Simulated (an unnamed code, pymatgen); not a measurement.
**MgAl₂Rh₃, a series: strain component zz**

Space group P6/mmm (no. 191), a = 5.5122 Å, c = 3.7100 Å.

| site | atom | x | y | z |
| --- | --- | --- | --- | --- |
| 3g | Rh | 0 | 1/2 | 1/2 |
| 2c | Al | 2/3 | 1/3 | 0 |
| 1a | Mg | 0 | 0 | 0 |

A made-up structure: cell and coordinates come from a r2SCAN relaxation of a made-up starting structure.

Simulated with pymatgen: kinematic powder X-ray diffraction, neutral independent atoms without anomalous dispersion, Lorentz-polarisation factor of an unpolarised beam without monochromator; isotropic B of 0.62 Å² (Rh), 0.87 Å² (Al) and 0.9 Å² (Mg).

Radiation: X-rays of λ = 0.6199 Å; lines of intensity 0.5 or more. The frame has x along a, y in the ab plane and z along c*. The series: strain component zz, fractional coordinates held.

Lines within 0.002° are merged and each list is scaled to its strongest, cut at its first lines and, in the strained lists, at 1. Unstrained pattern:

| 2θ (°) | d (Å) | I | hkl |
| --- | --- | --- | --- |
| 7.445 | 4.7737 | 54.8 | 100 |
| 9.585 | 3.7100 | 48.0 | 001 |
| 12.147 | 2.9294 | 30.8 | 101 |
| 12.914 | 2.7561 | 0.8 | 110 |
| 14.923 | 2.3869 | 80.9 | 200 |
| 16.107 | 2.2124 | 44.4 | 111 |
| 17.765 | 2.0073 | 100.0 | 201 |
| 19.237 | 1.8550 | 20.2 | 002 |
| 19.783 | 1.8043 | 8.2 | 210 |
| 20.653 | 1.7290 | 7.2 | 102 |
| 22.025 | 1.6226 | 11.1 | 211 |
| 24.434 | 1.4647 | 36.2 | 202 |
| 24.473 | 1.4624 | 12.1 | 301 |
| 25.996 | 1.3781 | 22.8 | 220 |
| 27.077 | 1.3240 | 3.0 | 310 |
| 27.731 | 1.2934 | 5.4 | 212 |
| 27.765 | 1.2918 | 13.5 | 221 |
| 28.785 | 1.2470 | 4.4 | 311 |
| 29.030 | 1.2367 | 1.9 | 003 |
| 30.010 | 1.1971 | 1.9 | 103 |
| 30.106 | 1.1934 | 8.5 | 400 |
| 31.664 | 1.1361 | 14.5 | 401 |

Strain +0.01: cell a = 5.5122 Å, b = 5.5122 Å, c = 3.7471 Å, α = 90.00°, β = 90.00°, γ = 120.00°; space group P6/mmm.

```
2θ (°)      I  hkl
 7.445   54.4  100
 9.490   48.8  001
12.072   31.0  101
14.923   80.2  200
16.050   44.4  111
17.713  100.0  201
19.045   20.7  002
19.783    8.1  210
20.474    7.3  102
21.983   11.1  211
24.281   36.6  202
24.435   12.0  301
25.996   22.6  220
27.077    2.9  310
27.595    5.5  212
27.731   13.5  221
28.736    2.0  003
28.752    4.3  311
29.726    1.9  103
30.106    8.5  400
31.620    4.6  113
31.634   14.5  401
32.426   19.6  222
32.529   13.0  203
32.880    1.4  320
33.316    2.7  312
```

Strain +0.03: cell a = 5.5122 Å, b = 5.5122 Å, c = 3.8213 Å, α = 90.00°, β = 90.00°, γ = 120.00°; space group P6/mmm.

| 2θ (°) | I | hkl |
| --- | --- | --- |
| 7.445 | 53.5 | 100 |
| 9.305 | 50.3 | 001 |
| 11.927 | 31.5 | 101 |
| 14.923 | 78.9 | 200 |
| 15.940 | 44.6 | 111 |
| 17.614 | 100.0 | 201 |
| 18.672 | 21.6 | 002 |
| 19.783 | 8.0 | 210 |
| 20.126 | 7.6 | 102 |
| 21.902 | 11.0 | 211 |
| 23.986 | 37.6 | 202 |
| 24.362 | 11.9 | 301 |
| 25.996 | 22.2 | 220 |
| 27.077 | 2.9 | 310 |
| 27.334 | 5.6 | 212 |
| 27.666 | 13.4 | 221 |
| 28.167 | 2.1 | 003 |
| 28.689 | 4.3 | 311 |
| 29.174 | 2.0 | 103 |
| 30.106 | 8.3 | 400 |
| 31.098 | 4.8 | 113 |
| 31.577 | 14.3 | 401 |
| 32.021 | 13.6 | 203 |
| 32.200 | 19.9 | 222 |
| 32.880 | 1.4 | 320 |
| 33.096 | 2.8 | 312 |

At strain +0.03, 201 at 17.765° moves to 17.614°; 200 at 14.923° hardly moves; 100 at 7.445° hardly moves; 001 at 9.585° moves to 9.305°. The space group is kept, so lines move without splitting. A line shifts by Δ(2θ) = −2 tan θ Δd/d, more at high angle for equal Δd/d.

Measured cost of this study's runs, whether or not they are used above (MgAl2Rh3), all on 4 threads of Arm Neoverse V1, shared host:

| program | run | level | atoms | k-mesh | cutoff | runs | wall time |
| --- | --- | --- | --- | --- | --- | --- | --- |
| pymatgen | X-ray powder pattern | – | – | – | – | 2 | 1.6 s each |
| unnamed code | cell relaxation | r2SCAN | 6 | 6×6×9 | 500 eV | 1 | 60 s |

[Logs are printed without paths, hosts, clocks, repeated set-up lines and the standing remarks that a program may print on its own settings, such as how far it seeks lower states.]

[A formula made up here can match a known compound.]
